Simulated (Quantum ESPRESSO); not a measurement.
Computed results, one entry a study.

### Ga8As7P (As on 88 % of the P sites, one arrangement): spectral function in the small cell's zone

The structure is cubic, space group F-43m (No. 216). The conventional cell has a = 11.256 Å, b = 11.256 Å, c = 11.256 Å, α = 90.00°, β = 90.00°, γ = 90.00°. Ga has 4 As at 2.44 Å nearest. Nearest to Ga lie 1 P at 2.39 Å and 3 As at 2.45 Å. As has 4 Ga at 2.44 to 2.45 Å nearest. Nearest to As lie 4 Ga at 2.44 Å. Nearest to P lie 4 Ga at 2.39 Å. It derives from GaP. Farther neighbours are not listed.

```
method                                                                                                  : DFT, LDA, plane waves, ultrasoft GBRV pseudopotentials, scalar-relativistic
program                                                                                                 : Quantum ESPRESSO 7.5
settings of one run                                                                                     : cutoff 544.2 eV, 4×4×4 k-mesh, fd occupations, smearing width 0.02 eV, gbrv-lda-1.5, 115 bands, photon energies (21.2, 40.8, 150, 1486.7, 5414.7) eV, gaussian fwhm 0.2 eV, lorentzian fwhm at zero 0.05 eV, lorentzian slope 0.03 eV per eV, sample temperature 300 K, light linear, analyser angle 10 deg from the beam (unpolarised) or the polarisation (linear), emission gaussian fwhm 0.2 eV, DOS method Gaussian
cost                                                                                                    : 4 runs, 7.7 min in all on 8 MPI ranks of Arm Neoverse V2, shared host (the runs of this entry)
notes                                                                                                   : The structure was built from a prototype and need not be the compound’s stable phase. At 1486.7 eV the valence spectrum has its highest listed peaks within 13 eV at 1.2 eV (As 4p), 2.4 eV (As 4p), 3.2 eV (As 4p), 6.5 eV (mixed, Ga 4s leading) and 10.8 eV (As 4s), and the deeper Ga 3d line at 14.8 eV is higher still (without the spin–orbit splitting that a measurement shows). Semilocal Kohn–Sham gaps are too small.
least gap of the main run, on its meshes and path                                                       : 0.43 eV
valence top among the solved points                                                                     : 0.00 eV, weight 0.99 at (0.00, 0.00, 0.00) of the small cell's zone
conduction bottom among the solved points                                                               : 0.43 eV, weight 0.99 at (0.00, 0.00, 0.00) of the small cell's zone
weight of the stored levels near the edges (6 eV each way at most) held by levels of under half a state : 12 %, in 4.2 levels a point
```

In Ga8As7P (As on 88 % of the P sites, one arrangement), 76 % of the unfolded weight of the stored levels near the edges (6 eV each way at most) lies in levels of weight 0.8 or more, which follow one band of the small cell, and 12 % in levels under 0.5; close or degenerate levels can share a band's weight without a visible splitting, and the cell has a gap of 0.43 eV. At 21.2 eV the valence spectrum has its highest listed peaks within 10.8 eV at 1.2 eV (As 4p), 1.8 eV (As 4p), 2.4 eV (As 4p), 3.2 eV (As 4p) and 3.7 eV (As 4p).

[Logs are printed without paths, hosts, clocks, repeated set-up lines and the standing remarks that a program may print on its own settings, such as how far it seeks lower states.]

[Hosts, paths, dates, database ids (printed as entryN), source tags and the programs' standing remarks are cut or masked in the printed files.]

[Maps of the electrostatic potential energy from the unnamed code leave out the sawtooth potential of an applied field or a dipole correction, so their vacuum need not be flat; work functions include it.]
